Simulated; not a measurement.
## W2NOS MXene bilayer (AA) in a perpendicular field

Aim: how the W2NOS MXene bilayer (AA) screens a field along its normal, and what the field does to its bands. A positive field points along +c.

Method: plane-wave DFT, PBE-D3(BJ), built-in PAW.

### Step 1. Starting point

The cell holds 10 atoms: 2 S, 4 W, 2 N and 2 O. Cell: a = 3.054 Å, b = 3.054 Å, c = 58.384 Å, α = 90.0°, β = 90.0°, γ = 120.0°. Regions: layer 1: W2NOS MXene, 5 atoms (1 S, 2 W, 1 N and 1 O); layer 2: W2NOS MXene, 5 atoms (1 S, 2 W, 1 N and 1 O). Vacuum lies along c.

### Step 2. Relaxation

The starting cell is a guess, so the in-plane lattice and the atoms are relaxed first, with the slab cut off from its images along the normal.

input.yaml

```yaml
crystal:
  lattice:
    - [3.053908, 0.0, 0.0]
    - [-1.526954, 2.6447619088, 0.0]
    - [0.0, 0.0, 58.3842227452]
  atoms:
    - { symbol: S, position: [0.3333333333, 0.6666666667, 0.3828088985] }
    - { symbol: W, position: [0.6666666667, 0.3333333333, 0.4133584893], spin: 1.0 }
    - { symbol: "N", position: [0.0, 0.0, 0.4339974681] }
    - { symbol: W, position: [0.3333333333, 0.6666666667, 0.4546364469], spin: 1.0 }
    - { symbol: O, position: [0.6666666667, 0.3333333333, 0.4747363255] }
    - { symbol: S, position: [0.3333333333, 0.6666666667, 0.5252636745] }
    - { symbol: W, position: [0.6666666667, 0.3333333333, 0.5558132653], spin: 1.0 }
    - { symbol: "N", position: [0.0, 0.0, 0.5764522441] }
    - { symbol: W, position: [0.3333333333, 0.6666666667, 0.5970912229], spin: 1.0 }
    - { symbol: O, position: [0.6666666667, 0.3333333333, 0.6171911015] }
  periodic: [true, true, false]
magnetization:
  spin_polarized: true
kpoints:
  mp_grid: { grid: [12, 12, 1] }
hamiltonian:
  xc: pbe
  dispersion: d3bj
scf:
  occupations: { method: fermi_dirac, width: 0.05 }
  convergence: { dr2_threshold: 1.0e-09 }
relax:
  f_tol: 0.004
  max_steps: 90
  cell: {}
output:
  write_potential: true
  write_density: true
  volumetric_format: npy
```

On the command line:

```
> dft run input.yaml --threads 4 --pin off --max-ram 12288MiB --backend cpu --events-out ev --progress --plain --runs-dir out
```

Numbers of over 12 decimals in the logs are rounded to 6 here.

Log:

```text
Warning: relax.cell: scf.convergence.dr2_threshold = 1e-9 eV is looser than the 1.78271420961e-10 eV advised for a relaxation that steers and ends on the stress (1e-10 eV for each atom of the cell: 10, times the square of relax.cell.stress_2d_tol = 0.05 N/m over 23.7 Å (the atoms' height at the walk's start and 5 Å past either face), 2.111e-2 GPa, over a crystal's default 0.05). What an SCF threshold leaves in a stress goes as its square root, and in the free energy as the threshold itself, and one threshold admits the most on a small cell: [figures from the program's tests cut] Set scf.convergence.dr2_threshold to 1.78271420961e-10 eV or tighter. [rest of the remark cut]
Engine: dft, aarch64-unknown-linux-gnu
Pseudopotentials: kind: paw
Pseudopotential: S, paw, valence charge 6, recommended cutoff 420 eV (normal), S.paw
Pseudopotential: W, paw, valence charge 14, recommended cutoff 420 eV (normal), W.paw
Pseudopotential: N, paw, valence charge 5, recommended cutoff 420 eV (normal), N.paw
Pseudopotential: O, paw, valence charge 6, recommended cutoff 420 eV (normal), O.paw
Functional definition: PBE
  parameter kappa = 0.804
  parameter beta = 0.066725
  exchange = pbe_x(kappa = kappa, mu = beta*pi^2/3)
  correlation = pbe_c(beta = beta)
Crystal: 10 atoms, lattice volume = 471.561 Å³
Basis set: ecut = 420 eV, 9171 PW (Γ), exchange–correlation on 48×48×800 points (8 copies of the dense FFT grid, shifted against one another)
Bands: 57, of which v1, the nominal top of the filled ones, is band 45 counted from 1 (44 counted from 0)
Symmetry: 6 space group operations
Space group: P3m1 (ITA 156), of the structure as read, at distance tolerance 7.8e-5 Å
Magnetic group: BNS 156.49 (UNI 1279), of the structure as read, at distance tolerance 7.8e-5 Å
k-points: 19 of 144 (time reversal used)
Non-local potential: S, projectors of the file, l = 0: 2, l = 1: 2, l = 2: 2
Non-local potential: W, projectors of the file, l = 0: 3, l = 1: 2, l = 2: 2, l = 3: 1
Non-local potential: N, projectors of the file, l = 0: 2, l = 1: 2, l = 2: 1
Non-local potential: O, projectors of the file, l = 0: 2, l = 1: 2, l = 2: 1
PAW form: soft (Blöchl's): semilocal exchange-correlation on the pseudo side does not see the compensation charge
PAW one-centre angular grid: S, 110 points (default); XC on 64 Gauss nodes
PAW one-centre angular grid: W, 590 points (default); XC on 64 Gauss nodes
PAW one-centre angular grid: N, 110 points (default); XC on 64 Gauss nodes
PAW one-centre angular grid: O, 110 points (default); XC on 64 Gauss nodes
Initial density: superposition of atomic densities (neutral atoms: chi_scale 0, normalization atom)
Starting moments: Σ|m| = 4 μB on 4 of 10 sites
Initial wavefunctions: pseudopotential atomic-orbital guess
Functional: x = pbe(κ = 0.804, μ = 0.219515), c = pbe(β = 0.066725)
SCF iter   1: F=—  HF=-45254.330921 eV  |F-HF|=—  |Δ(HF+E_count)|=         —  Δρ=3.61e-2 (↑3.61e-2 ↓3.14e-2)  dr2=2.60e1  dr2_m=1.88e-1  M=2.039 μB ∫|m|=2.302 μB  β_m=0.30  ethr=3.10e-3  ⟨swp⟩=14.6  Hψ=15619  notcnv=0  defer=2
Mixer restart at iter 1: flushing history
preconditioner: auto → LDOS  [metal: Δε(μ)=0.008 eV  Ē_g=10.332 eV  σ=0.050 eV  W_gap=0.04  n_scr=38 (ndim 8)  ℏωp=13.0 eV  f_vac=0.709  D(μ)=5.75/eV (n_scr^D=26)]
spin=Collinear: LDOS preconditioning applied to the charge; magnetization (m = ρ↑ − ρ↓) channel mixes plain (no charge-response kernel on spin).
SCF iter   2: F=—  HF=-45250.976481 eV  |F-HF|=—  |Δ(HF+E_count)|=    3.35e0  Δρ=2.36e-2 (↑2.36e-2 ↓2.00e-2)  dr2=1.16e1  dr2_m=1.11e-1  M=1.846 μB ∫|m|=2.106 μB  β_m=0.54  ethr=3.10e-3  ⟨swp⟩=3.2  Hψ=4515  notcnv=0  defer=96
SCF iter   3: F=—  HF=-45248.706172 eV  |F-HF|=—  |Δ(HF+E_count)|=    2.27e0  Δρ=4.92e-3 (↑4.92e-3 ↓4.19e-3)  dr2=3.75e-1  dr2_m=2.01e-2  M=1.316 μB ∫|m|=1.511 μB  β_m=0.61  ethr=3.10e-3  ⟨swp⟩=5.4  Hψ=6234  notcnv=0  defer=98
SCF iter   4: F=—  HF=-45248.739579 eV  |F-HF|=—  |Δ(HF+E_count)|=   3.34e-2  Δρ=1.78e-3 (↑1.78e-3 ↓1.57e-3)  dr2=1.68e-2  dr2_m=8.29e-3  M=1.077 μB ∫|m|=1.211 μB  β_m=0.69  ethr=4.16e-4  ⟨swp⟩=3.9  Hψ=5226  notcnv=0  defer=82
SCF iter   5: F=—  HF=-45248.797810 eV  |F-HF|=—  |Δ(HF+E_count)|=         —  Δρ=2.38e-3 (↑2.38e-3 ↓2.32e-3)  dr2=4.76e-3  dr2_m=2.35e-2  M=0.559 μB ∫|m|=0.634 μB  β_m=0.69  ethr=1.87e-5  ⟨swp⟩=3.4  Hψ=5210  notcnv=0  defer=82
SCF iter   6: F=—  HF=-45248.799484 eV  |F-HF|=—  |Δ(HF+E_count)|=   1.67e-3  Δρ=1.35e-3 (↑1.35e-3 ↓1.35e-3)  dr2=4.00e-4  dr2_m=7.82e-3  M=0.393 μB ∫|m|=0.438 μB  β_m=0.84  ethr=5.29e-6  ⟨swp⟩=3.1  Hψ=4843  notcnv=0  defer=82
SCF iter   7: F=—  HF=-45248.801721 eV  |F-HF|=—  |Δ(HF+E_count)|=   2.24e-3  Δρ=3.94e-4 (↑3.83e-4 ↓3.94e-4)  dr2=4.66e-4  dr2_m=6.25e-4  M=0.142 μB ∫|m|=0.153 μB  β_m=0.92  ethr=4.44e-7  ⟨swp⟩=4.9  Hψ=6830  notcnv=0  defer=82
SCF iter   8: F=—  HF=-45248.802079 eV  |F-HF|=—  |Δ(HF+E_count)|=   3.58e-4  Δρ=1.52e-4 (↑1.52e-4 ↓1.45e-4)  dr2=4.19e-5  dr2_m=8.88e-5  M=0.053 μB ∫|m|=0.055 μB  β_m=0.96  ethr=4.44e-7  ⟨swp⟩=3.1  Hψ=4976  notcnv=0  defer=82
SCF iter   9: F=—  HF=-45248.802145 eV  |F-HF|=—  |Δ(HF+E_count)|=   6.67e-5  Δρ=4.37e-5 (↑3.94e-5 ↓4.37e-5)  dr2=2.39e-5  dr2_m=5.01e-6  M=0.003 μB ∫|m|=0.009 μB  β_m=0.97  ethr=4.66e-8  ⟨swp⟩=4.4  Hψ=6116  notcnv=0  defer=82
SCF iter  10: F=—  HF=-45248.802148 eV  |F-HF|=—  |Δ(HF+E_count)|=   2.48e-6  Δρ=2.53e-5 (↑2.53e-5 ↓2.52e-5)  dr2=3.06e-6  dr2_m=2.53e-6  M=-0.006 μB ∫|m|=0.007 μB  β_m=0.98  ethr=2.66e-8  ⟨swp⟩=3.0  Hψ=4756  notcnv=0  defer=82
SCF iter  11: F=—  HF=-45248.802149 eV  |F-HF|=—  |Δ(HF+E_count)|=   1.09e-6  Δρ=7.83e-6 (↑7.52e-6 ↓7.83e-6)  dr2=4.80e-7  dr2_m=2.05e-7  M=-0.001 μB ∫|m|=0.002 μB  β_m=0.99  ethr=3.41e-9  ⟨swp⟩=3.4  Hψ=5278  notcnv=0  defer=82
SCF iter  12: F=—  HF=-45248.802149 eV  |F-HF|=—  |Δ(HF+E_count)|=   1.15e-7  Δρ=4.04e-6 (↑3.86e-6 ↓4.04e-6)  dr2=7.65e-8  dr2_m=5.63e-8  M=0.000 μB ∫|m|=0.001 μB  β_m=1.00  ethr=5.33e-10  ⟨swp⟩=3.3  Hψ=4993  notcnv=0  defer=82
SCF iter  13: F=—  HF=-45248.802149 eV  |F-HF|=—  |Δ(HF+E_count)|=   3.97e-8  Δρ=2.03e-6 (↑2.03e-6 ↓1.79e-6)  dr2=2.94e-8  dr2_m=1.16e-8  M=0.000 μB ∫|m|=0.001 μB  β_m=0.96  ethr=8.50e-11  ⟨swp⟩=3.8  Hψ=5455  notcnv=0  defer=82
SCF iter  14: F=—  HF=-45248.802149 eV  |F-HF|=—  |Δ(HF+E_count)|=   6.30e-8  Δρ=5.31e-7 (↑5.31e-7 ↓4.65e-7)  dr2=3.17e-9  dr2_m=7.08e-10  M=-0.000 μB ∫|m|=0.000 μB  β_m=0.95  ethr=3.27e-11  ⟨swp⟩=3.1  Hψ=4855  notcnv=0  defer=82
[...]
relax step  10: F+E_penalty+E_count = -45249.92936212 eV  Δ(F+E_penalty+E_count) = -5.788e-4 eV  max|allowed force component| = 1.389e-3 eV/Å  Δτ_max = 0.0043 Å  P = +0.032 N/m  Ω = 431.298 Å³  energy of the carried Pulay correction = +4.414e-4 eV  fix = [c, alpha, beta]  reactions: c +0.000 N/m  (8 SCF iters, accepted)
iter 1 solved again at ethr=2.49e-7 eV; its pass at ethr=3.10e-3 eV (dr2=2.24e-4 eV) is discarded
SCF iter   1: F=—  HF=-45249.929013 eV  |F-HF|=—  |Δ(HF+E_count)|=         —  Δρ=2.94e-6 (↑2.91e-6 ↓2.94e-6)  dr2=3.71e-8  dr2_m=1.68e-11  M=0.000 μB ∫|m|=0.000 μB  β_m=0.65  ethr=2.49e-7  ⟨swp⟩=7.9  Hψ=28042  notcnv=0
eigensolver tolerance schedule: the retry pair's looser diagonalisation over-reported the residual by 6037.67 of it (diagonalisation noise at 0.94 of the residual, at the tolerance the schedule requests for it); recorded, not acted on — ethr = c·dr2/N_el stays at c = 1.0e-1
preconditioner: auto → LDOS  [metal: Δε(μ)=0.070 eV  Ē_g=9.519 eV  σ=0.050 eV  W_gap=0.31  n_scr=34 (ndim 8)  ℏωp=13.6 eV  f_vac=0.702  D(μ)=3.79/eV (n_scr^D=22)]
spin=Collinear: LDOS preconditioning applied to the charge; magnetization (m = ρ↑ − ρ↓) channel mixes plain (no charge-response kernel on spin).
SCF iter   2: F=—  HF=-45249.928907 eV  |F-HF|=—  |Δ(HF+E_count)|=   1.06e-4  Δρ=1.33e-6 (↑1.33e-6 ↓1.30e-6)  dr2=1.72e-8  dr2_m=5.32e-12  M=0.000 μB ∫|m|=0.000 μB  β_m=0.43  ethr=4.12e-11  ⟨swp⟩=7.8  Hψ=10744  notcnv=0
SCF iter   3: F=—  HF=-45249.928907 eV  |F-HF|=—  |Δ(HF+E_count)|=   1.73e-8  Δρ=7.94e-7 (↑7.94e-7 ↓7.82e-7)  dr2=3.24e-9  dr2_m=3.68e-12  M=0.000 μB ∫|m|=0.000 μB  β_m=0.72  ethr=1.92e-11  ⟨swp⟩=3.0  Hψ=3612  notcnv=0
SCF iter   4: F=—  HF=-45249.928907 eV  |F-HF|=—  |Δ(HF+E_count)|=  6.55e-11  Δρ=1.75e-7 (↑1.73e-7 ↓1.75e-7)  dr2=1.06e-9  dr2_m=2.38e-13  M=0.000 μB ∫|m|=0.000 μB  β_m=0.62  ethr=3.60e-12  ⟨swp⟩=3.3  Hψ=5267  notcnv=0
SCF iter   5: F=-45249.928907 eV  HF=-45249.928907 eV  |F-HF|=1.69e-9  |Δ(HF+E_count)|=   3.62e-9  Δρ=7.19e-8 (↑6.93e-8 ↓7.19e-8)  dr2=1.28e-10  dr2_m=1.35e-13  M=0.000 μB ∫|m|=0.000 μB  ethr=1.11e-12  ⟨swp⟩=19.5  Hψ=19607  notcnv=0
the starting moments were not kept: the SCF closed with an absolute magnetisation of 9.9e-7 μB, where they sum to 4 μB in size (4 sites). That is at most 0.1 of that sum. Measured as dr2_m measures the in/out step, that magnetisation stands 5.8e-14 eV from none, at or under the dr2_threshold of 1.0e-9 eV: it is no larger than a step whose dr2_m would equal this threshold.
SCF 11 converged in 5 iterations: F = -45249.928907 eV  dr2 = 1.28e-10
relax step  11: F+E_penalty+E_count = -45249.92890684 eV  Δ(F+E_penalty+E_count) = +4.553e-4 eV  max|allowed force component| = 1.375e-3 eV/Å  Δτ_max = 0.0000 Å  P = +0.025 N/m  Ω = 431.298 Å³  fix = [c, alpha, beta]  reactions: c +0.000 N/m  stress off target by 2.47e-2 N/m on what of the cell is left free  SCF on the basis re-selected at this cell (its energy is not comparable with the rows above)  (5 SCF iters)
basis re-selected at this cell: Δ(F+E_penalty+E_count) = +4.553e-4 eV, ΔP = -0.008 N/m vs the last step (what re-selecting the basis moved, of the pressure what is left beyond the Pulay correction that the steps carried, after the strain that the cell walked since its last selection, with what the two solves' SCF thresholds leave and, on support functions, any second-order correction that the steps lacked; it is no m [...]
WARN: The output density's exchange-correlation potential varies sharply where the density is thin. Do not read a vacuum level from v_tot or v_xc, or from such a field of the output density. On a cell that repeats whose density bears no net charge and no dipole along the vacuum's axis use v_es (v_loc + v_h of the components); under efield.dipole_correction with no amplitude use v_es + v_field, which holds any externa [...]
SCF converged after 5 iterations
Magnetization: 0.0000 μB (45.0000 up, 45.0000 down)
Absolute magnetization: 0.0000 μB (∫|ρ↑−ρ↓|, with the PAW one-centre terms)
Spin contamination: 0.0000 ħ² per cell (⟨S²⟩ above its minimum at these occupations)
Per-site moments (μB) at R_I (Å): [(-5.444674276826057e-8, 0.980304), (1.1881541707252468e-7, 0.942273), (-7.817738222564895e-9, 0.888660), (5.891995863398945e-8, 0.855959), (-2.8438268844176394e-8, 0.855959), (-3.637564701436058e-8, 0.979909), (1.5065034045025935e-7, 0.941916), (1.9434543732697067e-8, 0.888303), (4.387269755081552e-8, 0.853280), (-7.691910022285235e-8, 0.853280)]
Free energy (F): -45249.928907 eV
Harris-Foulkes:  -45249.928907 eV  (|F-HF|=1.69e-9)
Internal energy: -45249.894963 eV  (E = F + TS)
E sigma→0 (E₀):  -45249.911935 eV
Entropy (-TS):   -0.033944 eV (-3.394 meV/atom)
Fermi energy:    -5.533165 eV
--- Per-component energies (eV) ---
  E_band       = -2456.053773
  E_kinetic    = 2637.960760
  E_local      = -918841.464442  (includes V_loc(G=0)·N_el)
  E_nonlocal   = 246.516479
  E_hartree    = 457797.351367
  E_xc         = -1532.091363
  E_vxc        = -1474.590581  (∫ρ·V_xc dr)
  E_paw        = -36020.741998  (= ΣΔE_a)
  E_vpaw       = -619.184642  (= ΣTr[D̂ρ^β])
  E_aug_tail   = 0.004874  (compensation charges beyond the density's cutoff)
  E_ewald      = 450466.050407
  E_disp       = -3.481047  (pairwise vdW)
  E_smearing   = -0.033944  (= −TS)
  E_closure    = -0.000000  (closes the sum)
  Σ components = -45249.928907   (vs F -45249.928907, Δ=0.00e0)
--- Forces (eV/Å), atoms counted from 1 ---
  atom   1  S      0.00000000    -0.00000000    -0.00022815
  atom   2  W      0.00000000     0.00000000     0.00096197
  atom   3  N     -0.00000000     0.00000000    -0.00066053
  atom   4  W      0.00000000    -0.00000000    -0.00022344
  atom   5  O      0.00000000    -0.00000000    -0.00117244
  atom   6  S     -0.00000000    -0.00000000    -0.00003258
  atom   7  W     -0.00000000     0.00000000     0.00137541
  atom   8  N      0.00000000    -0.00000000    -0.00005823
  atom   9  W      0.00000000    -0.00000000     0.00133804
  atom  10  O      0.00000000    -0.00000000    -0.00129662
  max |Σ_I F_I| component: 3.43e-6 eV/Å
--- 2D stress c σ (N/m, compression-positive) ---
        0.024675      -0.000000       0.000000
       -0.000000       0.024675       0.000000
        0.000000       0.000000       0.000000
  P = ½ c Tr σ = 0.0247 N/m
--- Band table (eV; the first three rows and the last of 38) ---
  k-point 0 ↑: bands = [... 41 lower, -7.1975, -6.0935, -6.0935, -6.0712, -6.0712, -5.3696, -5.3696, -5.3433, ... 8 higher]
  k-point 1 ↑: bands = [... 41 lower, -7.2397, -6.1112, -6.0691, -5.8391, -5.7957, -5.5309, -5.4906, -5.2892, ... 8 higher]
  k-point 2 ↑: bands = [... 41 lower, -7.3709, -6.4041, -6.2467, -5.8141, -5.7456, -5.6562, -5.6161, -4.7982, ... 8 higher]
  k-point 18 ↓: bands = [... 41 lower, -5.8916, -5.5256, -5.4693, -4.7457, -4.7082, -4.6411, -4.5882, -4.4694, ... 8 higher]
  the weakly bound empty levels are not read free of the cell's end (no_gap_told)
--- Relaxed structure (9 steps of the walk, 8 accepted, 2 SCFs on fresh bases) ---
  F+E_penalty+E_count = -45249.92890684 eV   max|allowed force component| = 1.375e-3 eV/Å   (the final SCF, on the basis selected at the relaxed cell)
  cell:  # Å, volume = 431.2982 Å³
    - [2.920625, 0, 0]
    - [-1.460312, 2.529335, 0]
    - [0, 0, 58.3842227452]
  atoms:
    - { symbol: S, position: [0.333333, 0.666667, 0.378053] }
    - { symbol: W, position: [0.666667, 0.333333, 0.406736] }
    - { symbol: N, position: [-2.1255210746163752e-18, 0, 0.433130] }
    - { symbol: W, position: [0.333333, 0.666667, 0.456096] }
    - { symbol: O, position: [0.666667, 0.333333, 0.476809] }
    - { symbol: S, position: [0.333333, 0.666667, 0.524073] }
    - { symbol: W, position: [0.666667, 0.333333, 0.552733] }
    - { symbol: N, position: [6.500946201681371e-18, 0, 0.579105] }
    - { symbol: W, position: [0.333333, 0.666667, 0.602046] }
    - { symbol: O, position: [0.666667, 0.333333, 0.622568] }
```

Wall time 7.7 min (4 threads of Arm Neoverse V1, shared host); peak memory 1.4 GiB; 30 min of CPU time.

The steps of the relaxation:

```
step  energy less that of the first step (eV)  largest force component (eV/Å)  volume (Å³)
   1                                   0.0000                          3.0710       471.56
   2                                  -0.5460                          1.0283       468.57
   3                                  -0.8832                          0.4201       457.07
   4                                  -1.0562                          0.5361       431.89
   5                                  -1.1353                          0.2828       432.26
   6                                  -1.1349                          0.2102       432.26
   7                                  -1.1427                          0.0271       431.77
   8                                  -1.1427                          0.0017       431.95
  9*                                  -1.1266                          0.0028       431.95
  10                                  -1.1272                          0.0014       431.30
 11*                                  -1.1268                          0.0014       431.30
```

Relaxation steps marked * repeat the geometry before them on a plane-wave basis chosen anew for their cell, so energy and pressure can jump there. Relaxation step 6 was tried and not accepted.

The run keeps the 6 symmetry operations that it works with, so distortions that break them were not tested.

```csv
cell as run,before,after,change
a (Å),3.054,2.921,-4.4 %
b (Å),3.054,2.921,-4.4 %
```

The atoms that moved most (Å, along periodic axes as changes of fractional coordinates times the final cell, across vacuum about the mean position):

| atom | dx | dy | dz | length |
| --- | --- | --- | --- | --- |
| W2 | 0.000 | 0.000 | -0.387 | 0.387 |
| O10 | 0.000 | 0.000 | 0.314 | 0.314 |
| W9 | 0.000 | 0.000 | 0.289 | 0.289 |
| S1 | 0.000 | 0.000 | -0.278 | 0.278 |
| W7 | 0.000 | 0.000 | -0.180 | 0.180 |
| N8 | 0.000 | 0.000 | 0.155 | 0.155 |
| O5 | 0.000 | 0.000 | 0.121 | 0.121 |
| W4 | 0.000 | 0.000 | 0.085 | 0.085 |

This step gave:

* energy at zero smearing: -45249.9119 eV

The lattice constant a goes from 3.054 to 2.921 Å.

(Part 1 of 4 ends here.)

[Logs are printed without paths, hosts, clocks, repeated set-up lines and the standing remarks that a program may print on its own settings, such as how far it seeks lower states.]

[Hosts, paths, dates, database ids (printed as entryN), source tags and the programs' standing remarks are cut or masked in the printed files.]

[Maps of the electrostatic potential energy from the program leave out the sawtooth potential of an applied field or a dipole correction, so their vacuum need not be flat; planar profiles and work functions include it.]
